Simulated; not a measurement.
# Calculated records

```xyz
10
Lattice="3.119 0.000 0.000 -1.560 2.701 0.000 0.000 0.000 29.424" Properties=species:S:1:pos:R:3 subject="W2COF MXene bilayer (like faces together) in a perpendicular field" method="plane-wave DFT, LDA, built-in PAW (and 2 further levels or steps)" program="unnamed code" settings_of_one_run="cutoff 420 eV, 18×18×1 k-mesh, smearing width 0.02585 eV, 2 layers, stack W2COF MXene bilayer (like faces together), PAW set soft 2" cost="10 runs, 8.9 min in all on 4 threads of Intel Xeon Platinum 8375C at 2.90GHz (Ice Lake), shared host (the runs of this entry)" notes="The program’s warnings: xc potential rough in thin density. There is no gap over 0.03 eV, with or without the field. The first relaxation ran with spin and lost its moment, and the later runs have none; other magnetic states were not tried. Spin-orbit coupling is left out, which matters for the bands of elements this heavy. The MXene’s terminations sit over the metal atoms of its far layer; the site over carbon or nitrogen, which some compounds prefer, was not run." gap_without_field="none" work_function_upper_face="5.12 eV" equivalent_conductor_thickness_atoms_held="11.8 Å" equivalent_conductor_thickness_atoms_relaxed="12.4 Å"
F     0.000    1.801    9.000
W     1.560    0.900   10.430
C     0.000    0.000   11.313
W     0.000    1.801   12.506
O     1.560    0.900   13.554
F     1.560    0.900   20.424
W     0.000    0.000   18.993
C     0.000    1.801   18.109
W     1.560    0.900   16.915
O     0.000    0.000   15.873
```

[Logs are printed without paths, hosts, clocks, repeated set-up lines and the standing remarks that a program may print on its own settings, such as how far it seeks lower states.]

[Hosts, paths, dates, database ids (printed as entryN), source tags and the programs' standing remarks are cut or masked in the printed files.]

[Maps of the electrostatic potential energy from the program leave out the sawtooth potential of an applied field or a dipole correction, so their vacuum need not be flat; planar profiles and work functions include it.]
